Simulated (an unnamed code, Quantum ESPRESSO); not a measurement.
**CdF2 (invented, CdI2 type): band edges in two programs**

Aim: do two plane-wave programs agree on the gap, masses and deformation potentials of CdF2 (invented, CdI2 type)?

Method: DFT PBE, scalar-relativistic, plane waves, GBRV ultrasoft pseudopotentials, in the first sound run; inputs show where later runs differ, in Quantum ESPRESSO 7.5 and the unnamed code.

## 1. Starting point

The structure is trigonal, space group P-3m1 (No. 164). The conventional cell has a = 3.547 Å, b = 3.547 Å, c = 4.636 Å, α = 90.00°, β = 90.00°, γ = 120.00°. Cd has 6 F at 2.28 Å nearest. F has 3 Cd at 2.28 Å nearest. Farther neighbours and most contacts between anions are not listed.

## 2. Ground state, Quantum ESPRESSO

The self-consistent density of the unstrained cell, on which its band runs build.

scf.in

```
&control
   calculation = 'scf'
   prefix = 'x'
   outdir = './tmp'
   pseudo_dir = './pseudo'
   tprnfor = .true.
   tstress = .true.
/
&system
   ibrav = 0
   nat = 3
   ntyp = 2
   ecutwfc = 45.0
   ecutrho = 270.0
   occupations = 'fixed'
   nbnd = 15
/
&electrons
   conv_thr = 1.0d-12
   mixing_beta = 0.7
   electron_maxstep = 100
/
ATOMIC_SPECIES
 Cd    112.4140  Cd.upf
 F      18.9984  F.upf
CELL_PARAMETERS angstrom
     3.546731474    0.000000000    0.000000000
    -1.773365737    3.071559557    0.000000000
     0.000000000    0.000000000    4.636120192
ATOMIC_POSITIONS crystal
 Cd     0.000000000   0.000000000   0.000000000
 F      0.333333333   0.666666667   0.216182014
 F      0.666666667   0.333333333   0.783817986
K_POINTS automatic
 9 9 4 0 0 0
```

Command:

```sh
OMP_NUM_THREADS=1 mpirun -n 4 pw.x -nk 4 -in scf.in > scf.out
```

What it wrote:

```text
Program PWSCF v.7.5

     This program is part of the open-source Quantum ESPRESSO suite
     for quantum simulation of materials; please cite
         "P. Giannozzi et al., J. Phys.:Condens. Matter 21 395502 (2009);
         "P. Giannozzi et al., J. Phys.:Condens. Matter 29 465901 (2017);
         "P. Giannozzi et al., J. Chem. Phys. 152 154105 (2020);
     in publications or presentations arising from this work. More details at

     Message from routine setup:
     using ibrav=0 with symmetry is DISCOURAGED, use correct ibrav instead

     G-vector sticks info
     --------------------
     sticks:   dense  smooth     PW     G-vecs:    dense   smooth      PW
     Sum         847     559    163                25539    13867    2367

     Using Slab Decomposition

     bravais-lattice index     =            0
     lattice parameter (alat)  =       6.7024  a.u.
     unit-cell volume          =     340.8306 (a.u.)^3
     number of atoms/cell      =            3
     number of atomic types    =            2
     number of electrons       =        26.00
     number of Kohn-Sham states=           15
     kinetic-energy cutoff     =      45.0000  Ry
     charge density cutoff     =     270.0000  Ry
     scf convergence threshold =      1.0E-12
     mixing beta               =       0.7000
     number of iterations used =            8  plain     mixing
     Exchange-correlation=  SLA  PW   PBX  PBC
                           (   1   4   3   4   0   0   0)

     celldm(1)=   6.702351  celldm(2)=   0.000000  celldm(3)=   0.000000
     celldm(4)=   0.000000  celldm(5)=   0.000000  celldm(6)=   0.000000

     crystal axes: (cart. coord. in units of alat)
               a(1) = (   1.000000   0.000000   0.000000 )
               a(2) = (  -0.500000   0.866025   0.000000 )
               a(3) = (   0.000000   0.000000   1.307153 )

     reciprocal axes: (cart. coord. in units 2 pi/alat)
               b(1) = (  1.000000  0.577350 -0.000000 )
               b(2) = (  0.000000  1.154701  0.000000 )
               b(3) = (  0.000000 -0.000000  0.765021 )

     PseudoPot. # 1 for Cd read from file:
     ./pseudo/Cd.upf
     Pseudo is Ultrasoft + core correction, Zval = 12.0
     Using radial grid of  889 points,  6 beta functions with:
                l(1) =   0
                l(2) =   0
                l(3) =   1
                l(4) =   1
                l(5) =   2
                l(6) =   2
     Q(r) pseudized with  6 coefficients,  rinner =    1.000   1.000   1.000
                                                       1.000   1.000

     PseudoPot. # 2 for F  read from file:
     ./pseudo/F.upf
     Pseudo is Ultrasoft, Zval =  7.0
     Using radial grid of  799 points,  4 beta functions with:
                l(1) =   0
                l(2) =   0
                l(3) =   1
                l(4) =   1
     Q(r) pseudized with  8 coefficients,  rinner =    0.950   0.950   0.950

     atomic species   valence    mass     pseudopotential
     Cd               12.00   112.41400     Cd( 1.00)
     F                 7.00    18.99840     F ( 1.00)

     12 Sym. Ops., with inversion, found

   Cartesian axes

     site n.     atom                  positions (alat units)
         1        Cd     tau(   1) = (   0.0000000   0.0000000   0.0000000  )
         2        F      tau(   2) = (  -0.0000000   0.5773503   0.2825829  )
         3        F      tau(   3) = (   0.5000000   0.2886751   1.0245699  )

     number of k points=    43
                       cart. coord. in units 2pi/alat
        k(    1) = (   0.0000000   0.0000000   0.0000000), wk =   0.0061728
        k(    2) = (   0.0000000   0.0000000   0.1912554), wk =   0.0123457
        k(    3) = (   0.0000000   0.0000000  -0.3825107), wk =   0.0061728
        k(    4) = (   0.0000000   0.1283001   0.0000000), wk =   0.0370370
        k(    5) = (   0.0000000   0.1283001   0.1912554), wk =   0.0370370
        k(    6) = (   0.0000000   0.1283001  -0.3825107), wk =   0.0370370
        k(    7) = (   0.0000000   0.2566001   0.0000000), wk =   0.0370370
        k(    8) = (   0.0000000   0.2566001   0.1912554), wk =   0.0370370
        k(    9) = (   0.0000000   0.2566001  -0.3825107), wk =   0.0370370
        k(   10) = (   0.0000000   0.3849002   0.0000000), wk =   0.0370370
        k(   11) = (   0.0000000   0.3849002   0.1912554), wk =   0.0370370
        k(   12) = (   0.0000000   0.3849002  -0.3825107), wk =   0.0370370
        k(   13) = (   0.0000000   0.5132002   0.0000000), wk =   0.0370370
        k(   14) = (   0.0000000   0.5132002   0.1912554), wk =   0.0370370
        k(   15) = (   0.0000000   0.5132002  -0.3825107), wk =   0.0370370
        k(   16) = (   0.1111111   0.1924501   0.0000000), wk =   0.0370370
[...]
k(   36) = (   0.3333333   0.5773503  -0.3825107), wk =   0.0123457
        k(   37) = (   0.0000000   0.1283001  -0.1912554), wk =   0.0370370
        k(   38) = (   0.0000000   0.2566001  -0.1912554), wk =   0.0370370
        k(   39) = (   0.0000000   0.3849002  -0.1912554), wk =   0.0370370
        k(   40) = (   0.0000000   0.5132002  -0.1912554), wk =   0.0370370
        k(   41) = (  -0.1111111   0.3207501  -0.1912554), wk =   0.0740741
        k(   42) = (  -0.1111111   0.4490502  -0.1912554), wk =   0.0740741
        k(   43) = (  -0.2222222   0.5132002  -0.1912554), wk =   0.0740741

     Dense  grid:    25539 G-vectors     FFT dimensions: (  36,  36,  45)

     Smooth grid:    13867 G-vectors     FFT dimensions: (  30,  30,  40)

     Initial potential from superposition of free atoms

     starting charge      25.5000, renormalised to      26.0000

     negative rho (up, down):  2.192E-02 0.000E+00
     Starting wfcs are   17 randomized atomic wfcs

     per-process dynamical memory:    24.7 Mb

     Self-consistent Calculation

     iteration #  1     ecut=    45.00 Ry     beta= 0.70
     Davidson diagonalization with overlap
     ethr =  1.00E-02,  avg # of iterations =  2.0

     Threshold (ethr) on eigenvalues was too large:
     Diagonalizing with lowered threshold

     Davidson diagonalization with overlap
     ethr =  5.11E-04,  avg # of iterations =  1.0

     negative rho (up, down):  2.202E-02 0.000E+00

     total energy              =    -212.05381604 Ry
     estimated scf accuracy    <       0.12781319 Ry

     iteration #  2     ecut=    45.00 Ry     beta= 0.70
     Davidson diagonalization with overlap
     ethr =  4.92E-04,  avg # of iterations =  2.3

     negative rho (up, down):  2.231E-02 0.000E+00

     total energy              =    -212.07435203 Ry
     estimated scf accuracy    <       0.15019650 Ry

[...]
k = 0.0000 0.0000 0.0000 (  1729 PWs)   bands (ev):

   -18.5715 -18.0641  -3.7800  -3.7800  -3.4345  -2.8040  -2.8040   0.0144
     0.4950   0.4950   1.1298   1.6199   1.6199   4.9344  10.8067

          k = 0.0000 0.0000 0.1913 (  1735 PWs)   bands (ev):

   -18.5433 -18.0939  -3.7768  -3.7768  -3.3786  -2.8069  -2.8069   0.0496
     0.4679   0.4679   0.8205   1.6502   1.6502   5.5165   9.7221

          k = 0.0000 0.0000-0.3825 (  1734 PWs)   bands (ev):

   -18.5108 -18.1280  -3.7737  -3.7737  -3.3198  -2.8096  -2.8096   0.1328
     0.4420   0.4420   0.4941   1.6794   1.6794   6.2747   8.6566

          k = 0.0000 0.1283 0.0000 (  1725 PWs)   bands (ev):

   -18.5455 -18.0761  -3.7240  -3.7044  -3.3799  -2.8423  -2.8199  -0.1597
     0.4137   0.4425   1.1215   1.5016   1.6049   5.3285  11.1091

          k = 0.0000 0.1283 0.1913 (  1733 PWs)   bands (ev):

   -18.5189 -18.1038  -3.7252  -3.7076  -3.3286  -2.8464  -2.8217  -0.1838
     0.4505   0.4560   0.9054   1.4956   1.5939   5.8487   9.9734

          k = 0.0000 0.1283-0.3825 (  1734 PWs)   bands (ev):

   -18.4878 -18.1361  -3.7196  -3.7107  -3.2779  -2.8499  -2.8260  -0.1767
     0.4138   0.5401   0.6166   1.4995   1.6407   6.5421   8.9002

          k = 0.0000 0.2566 0.0000 (  1720 PWs)   bands (ev):

   -18.4766 -18.1090  -3.5886  -3.5135  -3.2334  -2.9318  -2.8345  -0.5246
     0.2349   0.2599   0.9443   1.3452   1.5997   6.3036  11.9055

          k = 0.0000 0.2566 0.1913 (  1744 PWs)   bands (ev):

   -18.4551 -18.1305  -3.5964  -3.5416  -3.2006  -2.9273  -2.8343  -0.5772
     0.3139   0.4120   0.9753   1.0962   1.5487   6.6975  10.6314

          k = 0.0000 0.2566-0.3825 (  1738 PWs)   bands (ev):

   -18.4276 -18.1583  -3.5916  -3.5422  -3.1845  -2.9241  -2.8398  -0.5610
     0.2902   0.3876   0.8053   1.1916   1.5775   7.2506   9.5232

          k = 0.0000 0.3849 0.0000 (  1734 PWs)   bands (ev):

   -18.3879 -18.1557  -3.4689  -3.3959  -3.0040  -2.9486  -2.7727  -0.7973
    -0.0941  -0.0293   0.6276   1.3408   1.6344   7.5155  12.1020

          k = 0.0000 0.3849 0.1913 (  1736 PWs)   bands (ev):

   -18.3745 -18.1680  -3.4832  -3.4387  -3.0240  -2.9075  -2.7704  -0.8312
    -0.0010   0.0401   0.7920   1.1176   1.5700   7.7679  11.4436

          k = 0.0000 0.3849-0.3825 (  1730 PWs)   bands (ev):

   -18.3522 -18.1896  -3.4850  -3.4421  -3.0310  -2.8887  -2.7736  -0.7880
    -0.1806   0.0543   0.8606   1.1779   1.5612   8.1737  10.2859

          k = 0.0000 0.5132 0.0000 (  1748 PWs)   bands (ev):

   -18.3079 -18.2076  -3.4414  -3.4270  -2.9035  -2.7248  -2.6576  -0.9024
    -0.4527  -0.2688   0.4618   1.3523   1.6712   8.6180  10.9428

          k = 0.0000 0.5132 0.1913 (  1736 PWs)   bands (ev):

   -18.3018 -18.2120  -3.4778  -3.4419  -2.8823  -2.7226  -2.6570  -0.9177
    -0.5110  -0.2046   0.6313   1.2874   1.6143   8.7320  11.2269

          k = 0.0000 0.5132-0.3825 (  1742 PWs)   bands (ev):

   -18.2860 -18.2265  -3.5023  -3.4519  -2.8431  -2.7249  -2.6579  -0.8548
    -0.7189  -0.1578   0.7779   1.3018   1.5742   8.9684  10.7850

          k = 0.1111 0.1925 0.0000 (  1733 PWs)   bands (ev):

   -18.4982 -18.0985  -3.6287  -3.5624  -3.2858  -2.9026  -2.8406  -0.4366
     0.3053   0.3133   1.0574   1.4107   1.5221   6.0083  11.6608

          k = 0.1111 0.1925 0.1913 (  1742 PWs)   bands (ev):

[...]
k = 0.1111 0.1925-0.3825 (  1732 PWs)   bands (ev):

[...]
k = 0.1111 0.3208 0.0000 (  1731 PWs)   bands (ev):

[...]
k = 0.1111 0.3208 0.1913 (  1735 PWs)   bands (ev):

[...]
k = 0.1111 0.3208-0.3825 (  1726 PWs)   bands (ev):

[...]
k = 0.1111 0.4491 0.0000 (  1737 PWs)   bands (ev):

[...]
k = 0.1111 0.4491 0.1913 (  1736 PWs)   bands (ev):

[...]
k = 0.1111 0.4491-0.3825 (  1744 PWs)   bands (ev):

[...]
k = 0.1111 0.5774 0.0000 (  1750 PWs)   bands (ev):

[...]
k = 0.1111 0.5774 0.1913 (  1743 PWs)   bands (ev):

[...]
k = 0.1111 0.5774-0.3825 (  1750 PWs)   bands (ev):

[...]
k = 0.2222 0.3849 0.0000 (  1733 PWs)   bands (ev):

[...]
k = 0.2222 0.3849 0.1913 (  1734 PWs)   bands (ev):

[...]
k = 0.2222 0.3849-0.3825 (  1736 PWs)   bands (ev):

[...]
k = 0.2222 0.5132 0.0000 (  1754 PWs)   bands (ev):

[...]
k = 0.2222 0.5132 0.1913 (  1743 PWs)   bands (ev):

[...]
k = 0.2222 0.5132-0.3825 (  1740 PWs)   bands (ev):

[...]
k = 0.3333 0.5774 0.0000 (  1773 PWs)   bands (ev):

[...]
k = 0.3333 0.5774 0.1913 (  1740 PWs)   bands (ev):

[...]
k = 0.3333 0.5774-0.3825 (  1734 PWs)   bands (ev):

   -18.2458 -18.2458  -3.2422  -3.2422  -2.8559  -2.8559  -2.8045  -1.1802
    -0.2191  -0.2191   0.0325   1.5116   1.5116   9.5673  11.6535

          k = 0.0000 0.1283-0.1913 (  1733 PWs)   bands (ev):

   -18.5186 -18.1042  -3.7184  -3.7091  -3.3295  -2.8458  -2.8243  -0.1529
     0.4013   0.4203   0.9168   1.4854   1.6507   5.8450   9.9674

          k = 0.0000 0.2566-0.1913 (  1744 PWs)   bands (ev):

   -18.4529 -18.1330  -3.5837  -3.5170  -3.2118  -2.9314  -2.8401  -0.5060
     0.2067   0.2382   0.8415   1.3699   1.6266   6.6928  10.5755

          k = 0.0000 0.3849-0.1913 (  1736 PWs)   bands (ev):

   -18.3686 -18.1744  -3.4706  -3.3995  -3.0166  -2.9242  -2.7761  -0.7494
    -0.2538  -0.0157   0.6582   1.4149   1.6264   7.7954  11.1899

          k = 0.0000 0.5132-0.1913 (  1736 PWs)   bands (ev):

   -18.2942 -18.2198  -3.4664  -3.4372  -2.8658  -2.7264  -2.6586  -0.8702
    -0.6323  -0.2243   0.5771   1.4020   1.6336   8.7855  11.0023

          k =-0.1111 0.3208-0.1913 (  1735 PWs)   bands (ev):

   -18.4001 -18.1569  -3.4934  -3.3696  -3.1383  -2.9723  -2.8085  -0.7435
    -0.0388   0.1968   0.7592   1.2987   1.5727   7.4008  11.0811

          k =-0.1111 0.4491-0.1913 (  1736 PWs)   bands (ev):

   -18.3217 -18.1991  -3.4261  -3.3546  -2.9190  -2.8928  -2.7126  -0.9282
    -0.4426  -0.0564   0.5850   1.3633   1.5758   8.4666  11.4199

          k =-0.2222 0.5132-0.1913 (  1743 PWs)   bands (ev):

   -18.2779 -18.2230  -3.3385  -3.2389  -2.9323  -2.8484  -2.7205  -1.1804
    -0.3606  -0.0593   0.3962   1.3104   1.4806   9.1113  11.8594

     highest occupied, lowest unoccupied level (ev):     1.6794    4.9344

!    total energy              =    -212.10522957 Ry
     estimated scf accuracy    <          8.7E-14 Ry

     The total energy is the sum of the following terms:
     one-electron contribution =     -98.05026457 Ry
     hartree contribution      =      68.26454336 Ry
     xc contribution           =     -58.17112983 Ry
     ewald contribution        =    -124.14837853 Ry

     convergence has been achieved in  11 iterations

     negative rho (up, down):  2.247E-02 0.000E+00

     Forces acting on atoms (cartesian axes, Ry/au):

     atom    1 type  1   force =     0.00000000    0.00000000    0.00000000
     atom    2 type  2   force =     0.00000000   -0.00000000    0.00000368
     atom    3 type  2   force =    -0.00000000   -0.00000000   -0.00000368

     Total force =     0.000005     Total SCF correction =     0.000000

     Computing stress (Cartesian axis) and pressure

     negative rho (up, down):  2.247E-02 0.000E+00
          total   stress  (Ry/bohr**3)                   (kbar)     P=        6.21
   0.00005200  -0.00000000   0.00000000            7.65       -0.00        0.00
   0.00000000   0.00005200  -0.00000000            0.00        7.65       -0.00
   0.00000000   0.00000000   0.00002261            0.00        0.00        3.33

     Writing all to output data dir ./tmp/x.save/ :
     XML data file, charge density, pseudopotentials, collected wavefunctions

   JOB DONE.
```

The job ended after 7.9 s (4 MPI ranks of Arm Neoverse V1, shared host; peak memory 0.08 GiB).

A gap read on the k-mesh alone can miss the band edges.

Numbers from this step:

| Item | Value |
| --- | --- |
| free energy | -2885.8387 eV |
| energy per atom | -961.9462 eV |
| volume per atom | 16.84 Å³ |
| pressure | 0.621 GPa |
| gap on the ground-state mesh | 3.255 eV |

At this level the gap is 3.25 eV on the k-mesh of the self-consistent run, which can miss the band edges.

(Continued in part 2 of 4.)

[Launcher and loader lines and one remark on files are left out of these logs.]

[Logs are printed without paths, hosts, clocks, repeated set-up lines and the standing remarks that a program may print on its own settings, such as how far it seeks lower states.]

[Hosts, paths, dates, database ids (printed as entryN), source tags and the programs' standing remarks are cut or masked in the printed files.]
